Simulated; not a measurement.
# Which site? P in place of N in AlN(11-20)/C(110) interface (80 atoms)

At which site of AlN(11-20)/C(110) interface (80 atoms) does P in place of N cost least, and what about the site decides it?

Method: Kohn-Sham DFT, revPBE, PAW (set soft_2), plane waves.

## (1) The starting structure

The cell holds 80 atoms: 16 Al, 16 N and 48 C. Its edges and angles: a = 10.741 Å, b = 5.013 Å, c = 22.270 Å, α = 90.0°, β = 90.0°, γ = 90.0°. It derives from AlN and C. Wurtzite AlN(11-20), 4 repeat layers, 2 surface cells, strained -0.37 and +0.63 %; diamond-structure C(110), 4 layers, 6 cells, +0.37 and -0.62 %; outer planes 1.82 Å apart, 12 Å of vacuum above; not relaxed, displaced by a Gaussian of 0.02 Å. Regions: AlN, 32 atoms (16 Al and 16 N); C, 48 atoms (48 C). Vacuum lies along c.

As a file:

```xyz
80
Lattice="10.7406 0.0000 0.0000 0.0000 5.0132 0.0000 0.0000 0.0000 22.2705" Properties=species:S:1:pos:R:3
Al    5.4057    0.0042    6.0039
N     3.5803    0.5675    6.0162
Al    3.5931    2.5039    6.0050
N     5.3744    3.0919    6.0277
Al    2.6887    0.0105    7.5613
N     0.8967    0.6228    7.5506
Al    0.9102    2.4932    7.5635
N     2.6787    3.1043    7.5129
Al    5.3613    0.0240    9.0917
N     3.5902    0.6078    9.1273
Al    3.5943    2.4798    9.0979
N     5.3680    3.1301    9.1596
Al    2.6938    0.0234   10.6693
N     0.9119    0.6018   10.6420
Al    0.9280    2.4806   10.6622
N     2.6566    3.0878   10.6607
Al   10.7266    5.0092    6.0028
N     8.9384    0.5921    6.0317
Al    8.9573    2.4957    5.9979
N     0.0323    3.0882    5.9665
Al    8.0592    0.0224    7.5432
N     6.2473    0.5962    7.5495
Al    6.2712    2.4764    7.5697
N     8.0852    3.1046    7.5764
Al    0.0085    0.0154    9.1271
N     8.9516    0.5872    9.0824
Al    8.9645    2.4961    9.1296
N    10.7279    3.0739    9.1329
Al    8.0668    0.0037   10.6798
N     6.2764    0.5914   10.6796
Al    6.2620    2.4996   10.6299
N     8.0111    3.0713   10.6433
C     4.6224    1.3652   12.4632
C     1.9623    0.1700   12.4688
C     2.8378    0.1480   13.7157
C     3.7446    1.3644   13.8010
C     4.6454    1.4305   14.9836
C     1.9867    0.1556   15.0444
C     2.8440    0.1567   16.2690
C     3.7628    1.4139   16.2753
C     4.6790    3.8980   12.4782
C     1.9240    2.6486   12.4795
C     2.8402    2.6208   13.7182
C     3.7317    3.9222   13.7714
C     4.6345    3.9185   15.0308
C     1.9708    2.6437   14.9589
C     2.8661    2.5850   16.2851
C     3.7232    3.9056   16.3091
C     1.0806    1.3837   12.4862
C     9.0941    0.1448   12.4851
C     9.9931    0.1689   13.7349
C     0.1765    1.4224   13.7906
C     1.0409    1.4158   15.0141
C     9.1279    0.1613   15.0119
C     9.9985    0.1630   16.2935
C     0.1634    1.3920   16.2913
C     1.0586    3.8990   12.4746
C     9.1182    2.6575   12.4802
C    10.0038    2.6539   13.7496
C     0.1765    3.9130   13.6955
C     1.0591    3.8862   14.9927
C     9.1082    2.6413   14.9996
C    10.0391    2.6587   16.2889
C     0.1941    3.8833   16.2766
C     8.1794    1.3926   12.5211
C     5.4947    0.1270   12.4770
C     6.4255    0.1298   13.7280
C     7.2801    1.3818   13.7643
C     8.2162    1.3955   15.0359
C     5.5162    0.1415   15.0170
C     6.4162    0.1455   16.2900
C     7.3203    1.4085   16.2612
C     8.1993    3.9074   12.4973
C     5.5482    2.6402   12.4755
C     6.4246    2.6368   13.7616
C     7.3047    3.8869   13.7389
C     8.2420    3.8893   15.0121
C     5.5432    2.6038   15.0239
C     6.4263    2.6591   16.3038
C     7.3136    3.8754   16.2503
```

Limits known from the start: The cell is under 6 Å thick along one periodic direction, so every atom has periodic images of itself close by, which move with it and show among its neighbours and in g(r). The main run has no spin polarisation, so any moments at edges, vacancies or dangling bonds can't form in it.

## (2) Single point at the start

A single point comes first, to see the forces before anything moves.

The input, input.yaml:

```yaml
crystal:
  lattice:
    - [10.7406, 0.0, 0.0]
    - [0.0, 5.0132, 0.0]
    - [0.0, 0.0, 22.27049]
  atoms:
    - { symbol: Al, position: [0.5033, 0.00084, 0.26959] }
    - { symbol: "N", position: [0.33334, 0.11321, 0.27014] }
    - { symbol: Al, position: [0.33453, 0.49947, 0.26964] }
    - { symbol: "N", position: [0.50038, 0.61675, 0.27066] }
    - { symbol: Al, position: [0.25033, 0.0021, 0.33952] }
    - { symbol: "N", position: [0.08349, 0.12424, 0.33904] }
    - { symbol: Al, position: [0.08474, 0.49733, 0.33962] }
    - { symbol: "N", position: [0.2494, 0.61923, 0.33735] }
    - { symbol: Al, position: [0.49916, 0.00478, 0.40824] }
    - { symbol: "N", position: [0.33426, 0.12123, 0.40984] }
    - { symbol: Al, position: [0.33465, 0.49466, 0.40852] }
    - { symbol: "N", position: [0.49979, 0.62438, 0.41129] }
    - { symbol: Al, position: [0.25081, 0.00467, 0.47908] }
    - { symbol: "N", position: [0.0849, 0.12004, 0.47785] }
    - { symbol: Al, position: [0.0864, 0.49482, 0.47876] }
    - { symbol: "N", position: [0.24734, 0.61594, 0.47869] }
    - { symbol: Al, position: [0.9987, 0.99921, 0.26954] }
    - { symbol: "N", position: [0.83221, 0.11811, 0.27084] }
    - { symbol: Al, position: [0.83397, 0.49783, 0.26932] }
    - { symbol: "N", position: [0.00301, 0.61602, 0.26791] }
    - { symbol: Al, position: [0.75035, 0.00447, 0.33871] }
    - { symbol: "N", position: [0.58165, 0.11893, 0.33899] }
    - { symbol: Al, position: [0.58388, 0.49397, 0.3399] }
    - { symbol: "N", position: [0.75277, 0.61928, 0.3402] }
    - { symbol: Al, position: [0.00079, 0.00308, 0.40983] }
    - { symbol: "N", position: [0.83344, 0.11713, 0.40782] }
    - { symbol: Al, position: [0.83464, 0.49791, 0.40994] }
    - { symbol: "N", position: [0.99882, 0.61316, 0.41009] }
    - { symbol: Al, position: [0.75106, 0.00073, 0.47955] }
    - { symbol: "N", position: [0.58436, 0.11796, 0.47954] }
    - { symbol: Al, position: [0.58302, 0.4986, 0.47731] }
    - { symbol: "N", position: [0.74587, 0.61264, 0.47791] }
    - { symbol: C, position: [0.43037, 0.27232, 0.55963] }
    - { symbol: C, position: [0.1827, 0.03391, 0.55988] }
    - { symbol: C, position: [0.26421, 0.02953, 0.61587] }
    - { symbol: C, position: [0.34864, 0.27217, 0.6197] }
    - { symbol: C, position: [0.43251, 0.28534, 0.6728] }
    - { symbol: C, position: [0.18497, 0.03104, 0.67553] }
    - { symbol: C, position: [0.26479, 0.03126, 0.73052] }
    - { symbol: C, position: [0.35033, 0.28203, 0.7308] }
    - { symbol: C, position: [0.43564, 0.77754, 0.5603] }
    - { symbol: C, position: [0.17913, 0.52832, 0.56036] }
    - { symbol: C, position: [0.26444, 0.52278, 0.61598] }
    - { symbol: C, position: [0.34744, 0.78238, 0.61837] }
    - { symbol: C, position: [0.43149, 0.78164, 0.67492] }
    - { symbol: C, position: [0.18349, 0.52734, 0.67169] }
    - { symbol: C, position: [0.26685, 0.51564, 0.73124] }
    - { symbol: C, position: [0.34665, 0.77907, 0.73232] }
    - { symbol: C, position: [0.10061, 0.27601, 0.56066] }
    - { symbol: C, position: [0.8467, 0.02888, 0.56061] }
    - { symbol: C, position: [0.9304, 0.0337, 0.61673] }
    - { symbol: C, position: [0.01643, 0.28374, 0.61923] }
    - { symbol: C, position: [0.09691, 0.28241, 0.67417] }
    - { symbol: C, position: [0.84985, 0.03217, 0.67407] }
    - { symbol: C, position: [0.93091, 0.03252, 0.73162] }
    - { symbol: C, position: [0.01521, 0.27767, 0.73152] }
    - { symbol: C, position: [0.09856, 0.77775, 0.56014] }
    - { symbol: C, position: [0.84895, 0.5301, 0.56039] }
    - { symbol: C, position: [0.9314, 0.52939, 0.61739] }
    - { symbol: C, position: [0.01643, 0.78054, 0.61496] }
    - { symbol: C, position: [0.09861, 0.77519, 0.67321] }
    - { symbol: C, position: [0.84802, 0.52686, 0.67352] }
    - { symbol: C, position: [0.93469, 0.53033, 0.73141] }
    - { symbol: C, position: [0.01807, 0.77461, 0.73086] }
    - { symbol: C, position: [0.76154, 0.27778, 0.56223] }
    - { symbol: C, position: [0.51158, 0.02534, 0.56025] }
    - { symbol: C, position: [0.59824, 0.0259, 0.61642] }
    - { symbol: C, position: [0.67781, 0.27564, 0.61805] }
    - { symbol: C, position: [0.76497, 0.27836, 0.67515] }
    - { symbol: C, position: [0.51358, 0.02822, 0.6743] }
    - { symbol: C, position: [0.59738, 0.02903, 0.73146] }
    - { symbol: C, position: [0.68155, 0.28096, 0.73017] }
    - { symbol: C, position: [0.76339, 0.77942, 0.56116] }
    - { symbol: C, position: [0.51656, 0.52665, 0.56018] }
    - { symbol: C, position: [0.59816, 0.52598, 0.61793] }
    - { symbol: C, position: [0.6801, 0.77534, 0.61691] }
    - { symbol: C, position: [0.76737, 0.77582, 0.67408] }
    - { symbol: C, position: [0.5161, 0.51939, 0.67461] }
    - { symbol: C, position: [0.59832, 0.53041, 0.73208] }
    - { symbol: C, position: [0.68093, 0.77304, 0.72968] }
kpoints:
  mp_grid: { grid: [1, 3, 1] }
hamiltonian:
  xc: revpbe
scf:
  occupations: { method: fermi_dirac, width: 0.025 }
output:
  forces: true
```

Launch:

```
> dft run input.yaml --threads 4 --pin off --max-ram 8192MiB --backend cpu --events-out ev --progress --plain --runs-dir out
```

Numbers of over 12 decimals in the logs are rounded to 6 here.

Output:

```text
[...]
Pseudopotentials: kind: paw
Pseudopotential: Al, paw, valence charge 3, recommended cutoff 420 eV (normal), Al.paw
Pseudopotential: N, paw, valence charge 5, recommended cutoff 420 eV (normal), N.paw
Pseudopotential: C, paw, valence charge 4, recommended cutoff 420 eV (normal), C.paw
[... 5 lines on functional and potentials left out ...]
Crystal: 80 atoms, lattice volume = 1199.150 Å³
Basis set: ecut = 420 eV, 23489 PW (Γ), exchange–correlation on 144×72×300 points (8 copies of the dense FFT grid, shifted against one another)
Bands: 240, of which v1, the nominal top of the filled ones, is band 160 counted from 1 (159 counted from 0)
Symmetry: 1 space group operations
Space group: P1 (ITA 1), of the structure as read, at distance tolerance 1.1e-4 Å
k-points: 2 of 3 (time reversal used)
[... 10 lines on functional and potentials left out ...]
Initial density: superposition of atomic densities (neutral atoms: chi_scale 0, normalization atom), corrected by the library's trained network
Initial wavefunctions: pseudopotential atomic-orbital guess
[...]
SCF iter   1: F=—  HF=-26864.146285 eV  |F-HF|=—  |Δ(HF+E_count)|=         —  Δρ=1.98e-2  dr2=3.84e1  ethr=1.77e-3  ⟨swp⟩=8.0  Hψ=2543  notcnv=0  defer=127
preconditioner: auto → LDOS  [insulator: Δε(μ)=0.106 eV  Ē_g=13.410 eV  σ=0.025 eV  W_gap=0.50  n_scr=214 (ndim 8)  ℏωp=19.2 eV  f_vac=0.396  D(μ)=16.32/eV (n_scr^D=80)  ε∞_Penn≈3.0  β→1.0]
SCF iter   2: F=—  HF=-26862.846785 eV  |F-HF|=—  |Δ(HF+E_count)|=    1.30e0  Δρ=1.17e-2  dr2=4.27e0  ethr=1.77e-3  ⟨swp⟩=2.5  Hψ=712  notcnv=0  defer=131
SCF iter   3: F=—  HF=-26862.678790 eV  |F-HF|=—  |Δ(HF+E_count)|=   1.68e-1  Δρ=5.96e-3  dr2=1.68e0  ethr=1.33e-3  ⟨swp⟩=3.5  Hψ=640  notcnv=0  defer=23
automatic band count: iteration 3 solves 186 bands in place of 240: the levels show a gap, and the empty bands left out lie too high to hold charge; the band table lists the bands solved (type scf.n_extra_bands for more)
SCF iter   4: F=—  HF=-26862.647495 eV  |F-HF|=—  |Δ(HF+E_count)|=   3.13e-2  Δρ=4.30e-3  dr2=6.96e-1  ethr=5.24e-4  ⟨swp⟩=5.0  Hψ=1175  notcnv=0  defer=125
automatic band count: iteration 4 solves 240 bands in place of 186: the levels no longer show a gap clear of their residuals, so the SCF keeps every band
SCF iter   5: F=—  HF=-26862.591993 eV  |F-HF|=—  |Δ(HF+E_count)|=   5.55e-2  Δρ=1.60e-3  dr2=6.18e-2  ethr=2.18e-4  ⟨swp⟩=2.0  Hψ=833  notcnv=0  defer=131
SCF iter   6: F=—  HF=-26862.590772 eV  |F-HF|=—  |Δ(HF+E_count)|=   1.22e-3  Δρ=1.08e-3  dr2=2.12e-2  ethr=1.93e-5  ⟨swp⟩=2.5  Hψ=639  notcnv=0  defer=131
[...]
SCF iter  17: F=—  HF=-26862.588268 eV  |F-HF|=—  |Δ(HF+E_count)|=   4.43e-7  Δρ=2.39e-6  dr2=1.03e-7  ethr=3.13e-11  ⟨swp⟩=5.0  Hψ=1392  notcnv=0
SCF iter  18: F=-26862.588268 eV  HF=-26862.588268 eV  |F-HF|=1.33e-8  |Δ(HF+E_count)|=   4.12e-8  Δρ=1.46e-6  dr2=4.16e-8  ethr=3.13e-11  ⟨swp⟩=4.0  Hψ=1349  notcnv=0
SCF 1 converged in 18 iterations: F = -26862.588268 eV  dr2 = 4.16e-8
[...]
SCF converged after 18 iterations
Free energy (F): -26862.588268 eV
Harris-Foulkes:  -26862.588268 eV  (|F-HF|=1.33e-8)
Internal energy: -26862.546908 eV  (E = F + TS)
E sigma→0 (E₀):  -26862.567588 eV
Entropy (-TS):   -0.041360 eV (-0.517 meV/atom)
Fermi energy:    3.231165 eV
--- Per-component energies (eV) ---
[...]
Σ components = -26862.588268   (vs F -26862.588268, Δ=0.00e0)
--- Forces (eV/Å), atoms counted from 1 ---
  atom   1  Al    -2.24607520    -1.36858689     0.89126870
  atom   2  N      0.74483840     1.32840874    -0.86494731
  atom   3  Al     1.52127004    -1.37725759     0.88744723
  atom   4  N     -0.09487615     1.04743524    -0.73100015
[...]
atom  80  C     -4.03701680     0.88845235    -0.91435332
  max |Σ_I F_I| component: 1.90e-4 eV/Å
```

It took 36 s on 4 threads of Arm Neoverse V1, shared host; peak memory 2.4 GiB.

The column dr2 measures how far the density is from self-consistency, as an energy; F and HF (Harris–Foulkes) agree once it is small.

The r.m.s. force at the start is 1.6 eV/Å.

## (3) Relaxation

With the cell held, the atoms are moved downhill towards a nearby minimum.

The input, input.yaml:

```yaml
crystal:
  lattice:
    - [10.7406, 0.0, 0.0]
    - [0.0, 5.0132, 0.0]
    - [0.0, 0.0, 22.27049]
  atoms:
    [... the 80 atom lines of step 2 ...]
kpoints:
  mp_grid: { grid: [1, 3, 1] }
hamiltonian:
  xc: revpbe
scf:
  occupations: { method: fermi_dirac, width: 0.025 }
output:
  forces: true
relax:
  f_tol: 0.05
  max_steps: 120
```

Output:

```text
[...]
Crystal: 80 atoms, lattice volume = 1199.150 Å³
Basis set: ecut = 420 eV, 23489 PW (Γ), exchange–correlation on 144×72×300 points (8 copies of the dense FFT grid, shifted against one another)
Bands: 240, of which v1, the nominal top of the filled ones, is band 160 counted from 1 (159 counted from 0)
Symmetry: 1 space group operations
[...]
k-points: 2 of 3 (time reversal used)
[...]
SCF iter   1: F=—  HF=-26864.146285 eV  |F-HF|=—  |Δ(HF+E_count)|=         —  Δρ=1.98e-2  dr2=3.84e1  ethr=1.77e-3  ⟨swp⟩=8.0  Hψ=2543  notcnv=0  defer=127
[...]
SCF iter  11: F=—  HF=-26862.588241 eV  |F-HF|=—  |Δ(HF+E_count)|=   1.77e-5  Δρ=6.59e-5  dr2=7.48e-5  ethr=9.05e-8  ⟨swp⟩=2.0  Hψ=523  notcnv=0  defer=131
SCF iter  12: F=-26862.588247 eV  HF=-26862.588250 eV  |F-HF|=2.80e-6  |Δ(HF+E_count)|=   8.58e-6  Δρ=4.02e-5  dr2=2.86e-5  ethr=1.95e-8  ⟨swp⟩=4.5  Hψ=1374  notcnv=0
SCF 1 converged in 12 iterations: F = -26862.588247 eV  dr2 = 2.86e-5
[...]
relax step   1: F+E_penalty+E_count = -26862.58824722 eV  Δ(F+E_penalty+E_count) = +0.000e0 eV  max|allowed force component| = 4.788e0 eV/Å  Δτ_max = 0.0000 Å  (12 SCF iters, dr2 threshold 6.25e-5 eV, accepted)
[...]
relax step   2: F+E_penalty+E_count = -26871.29640090 eV  Δ(F+E_penalty+E_count) = -8.708e0 eV  max|allowed force component| = 2.337e0 eV/Å  Δτ_max = 0.1974 Å  (8 SCF iters, dr2 threshold 1.00e-4 eV, accepted)
[...]
relax step   3: F+E_penalty+E_count = -26874.96388722 eV  Δ(F+E_penalty+E_count) = -3.667e0 eV  max|allowed force component| = 1.211e0 eV/Å  Δτ_max = 0.2000 Å  (9 SCF iters, dr2 threshold 1.00e-4 eV, accepted)
relax step   4: F+E_penalty+E_count = -26876.07062225 eV  Δ(F+E_penalty+E_count) = -1.107e0 eV  max|allowed force component| = 1.619e0 eV/Å  Δτ_max = 0.1986 Å  (7 SCF iters, dr2 threshold 1.00e-4 eV, accepted)
relax step   5: F+E_penalty+E_count = -26876.51788222 eV  Δ(F+E_penalty+E_count) = -4.473e-1 eV  max|allowed force component| = 6.750e-1 eV/Å  Δτ_max = 0.2000 Å  (8 SCF iters, dr2 threshold 1.00e-4 eV, accepted)
relax step   6: F+E_penalty+E_count = -26876.67369950 eV  Δ(F+E_penalty+E_count) = -1.558e-1 eV  max|allowed force component| = 7.482e-1 eV/Å  Δτ_max = 0.0722 Å  (7 SCF iters, dr2 threshold 7.92e-5 eV, accepted)
relax step   7: F+E_penalty+E_count = -26876.81813125 eV  Δ(F+E_penalty+E_count) = -1.444e-1 eV  max|allowed force component| = 7.026e-1 eV/Å  Δτ_max = 0.2000 Å  (8 SCF iters, dr2 threshold 9.73e-5 eV, accepted)
relax step   8: F+E_penalty+E_count = -26876.93040970 eV  Δ(F+E_penalty+E_count) = -1.123e-1 eV  max|allowed force component| = 3.726e-1 eV/Å  Δτ_max = 0.0346 Å  (6 SCF iters, dr2 threshold 1.00e-4 eV, accepted)
relax step   9: F+E_penalty+E_count = -26877.00825831 eV  Δ(F+E_penalty+E_count) = -7.785e-2 eV  max|allowed force component| = 6.369e-1 eV/Å  Δτ_max = 0.2000 Å  (8 SCF iters, dr2 threshold 3.91e-5 eV, accepted)
relax step  10: F+E_penalty+E_count = -26877.08503962 eV  Δ(F+E_penalty+E_count) = -7.678e-2 eV  max|allowed force component| = 4.675e-1 eV/Å  Δτ_max = 0.0476 Å  (6 SCF iters, dr2 threshold 1.00e-4 eV, accepted)
relax step  11: F+E_penalty+E_count = -26877.25387861 eV  Δ(F+E_penalty+E_count) = -1.688e-1 eV  max|allowed force component| = 5.608e-1 eV/Å  Δτ_max = 0.2000 Å  (6 SCF iters, dr2 threshold 1.00e-4 eV, accepted)
relax step  12: F+E_penalty+E_count = -26877.41126496 eV  Δ(F+E_penalty+E_count) = -1.574e-1 eV  max|allowed force component| = 4.014e-1 eV/Å  Δτ_max = 0.1951 Å  (6 SCF iters, dr2 threshold 1.00e-4 eV, accepted)
relax step  13: F+E_penalty+E_count = -26877.19844138 eV  Δ(F+E_penalty+E_count) = +2.128e-1 eV  max|allowed force component| = 1.198e0 eV/Å  Δτ_max = 0.2000 Å  (8 SCF iters, dr2 threshold 8.25e-5 eV, rejected (line search))
relax step  14: F+E_penalty+E_count = -26877.46094274 eV  Δ(F+E_penalty+E_count) = -4.968e-2 eV  max|allowed force component| = 5.773e-1 eV/Å  Δτ_max = 0.0896 Å  (11 SCF iters, accepted)
relax step  15: F+E_penalty+E_count = -26877.49946082 eV  Δ(F+E_penalty+E_count) = -3.852e-2 eV  max|allowed force component| = 4.524e-1 eV/Å  Δτ_max = 0.1000 Å  (6 SCF iters, dr2 threshold 1.00e-4 eV, accepted)
relax step  16: F+E_penalty+E_count = -26877.54466377 eV  Δ(F+E_penalty+E_count) = -4.520e-2 eV  max|allowed force component| = 2.779e-1 eV/Å  Δτ_max = 0.0326 Å  (5 SCF iters, dr2 threshold 1.00e-4 eV, accepted)
relax step  17: F+E_penalty+E_count = -26877.60428226 eV  Δ(F+E_penalty+E_count) = -5.962e-2 eV  max|allowed force component| = 3.541e-1 eV/Å  Δτ_max = 0.1740 Å  (7 SCF iters, dr2 threshold 2.91e-5 eV, accepted)
relax step  18: F+E_penalty+E_count = -26877.61311116 eV  Δ(F+E_penalty+E_count) = -8.829e-3 eV  max|allowed force component| = 9.133e-1 eV/Å  Δτ_max = 0.1251 Å  (6 SCF iters, dr2 threshold 4.73e-5 eV, accepted)
relax step  19: F+E_penalty+E_count = -26877.52182727 eV  Δ(F+E_penalty+E_count) = +9.128e-2 eV  max|allowed force component| = 4.954e-1 eV/Å  Δτ_max = 0.1237 Å  (8 SCF iters, dr2 threshold 1.00e-4 eV, rejected (line search))
relax step  20: F+E_penalty+E_count = -26877.66159986 eV  Δ(F+E_penalty+E_count) = -4.849e-2 eV  max|allowed force component| = 1.236e-1 eV/Å  Δτ_max = 0.0597 Å  (10 SCF iters, accepted)
relax step  21: F+E_penalty+E_count = -26877.64981432 eV  Δ(F+E_penalty+E_count) = +1.179e-2 eV  max|allowed force component| = 3.901e-1 eV/Å  Δτ_max = 0.0646 Å  (9 SCF iters, rejected (line search))
relax step  22: F+E_penalty+E_count = -26877.66429815 eV  Δ(F+E_penalty+E_count) = -2.698e-3 eV  max|allowed force component| = 2.275e-1 eV/Å  Δτ_max = 0.0313 Å  (9 SCF iters, accepted)
relax step  23: F+E_penalty+E_count = -26877.66393795 eV  Δ(F+E_penalty+E_count) = +3.602e-4 eV  max|allowed force component| = 1.216e-1 eV/Å  Δτ_max = 0.0137 Å  (7 SCF iters, dr2 threshold 3.23e-6 eV, rejected (line search))
[...]
relax step  24: F+E_penalty+E_count = -26877.66805788 eV  Δ(F+E_penalty+E_count) = -3.760e-3 eV  max|allowed force component| = 4.404e-2 eV/Å  Δτ_max = 0.0065 Å  (9 SCF iters, accepted)
SCF converged after 9 iterations
Free energy (F): -26877.668058 eV
[...]
Internal energy: -26877.658462 eV  (E = F + TS)
E sigma→0 (E₀):  -26877.663260 eV
Entropy (-TS):   -0.009596 eV (-0.120 meV/atom)
Fermi energy:    3.576065 eV
[...]
Σ components = -26877.668058   (vs F -26877.668058, Δ=0.00e0)
--- Forces (eV/Å), atoms counted from 1 ---
  atom   1  Al     0.00044892    -0.00293203     0.00055177
  atom   2  N     -0.00015988    -0.00253360     0.00161435
  atom   3  Al     0.00093757    -0.00092124    -0.00016517
  atom   4  N      0.00238328     0.00088986    -0.00339471
[...]
atom  80  C     -0.03197707    -0.00742990     0.01434909
  max |Σ_I F_I| component: 1.57e-4 eV/Å
--- Relaxed structure (24 steps of the walk, 20 accepted, 0 SCFs on fresh bases) ---
  F+E_penalty+E_count = -26877.66805788 eV   max|allowed force component| = 4.404e-2 eV/Å
  atoms:
    - { symbol: Al, position: [0.468230, -0.010832, 0.282165] }
    - { symbol: N, position: [0.314279, 0.133107, 0.277760] }
    - { symbol: Al, position: [0.332530, 0.488703, 0.285594] }
    - { symbol: N, position: [0.485059, 0.634411, 0.272551] }
[...]
- { symbol: C, position: [0.679938, 0.763027, 0.719042] }
```

The job ended after 7.8 min (4 threads; peak memory 2.4 GiB; 31 min of CPU time).

The relaxation converged after 24 steps, 15.1 eV below its start, with a largest force component of 0.044 eV/Å.

[end of part 1 of 3]

[Logs are printed without paths, hosts, clocks, repeated set-up lines and the standing remarks that a program may print on its own settings, such as how far it seeks lower states.]

[Hosts, paths, dates, database ids (printed as entryN), source tags and the programs' standing remarks are cut or masked in the printed files.]
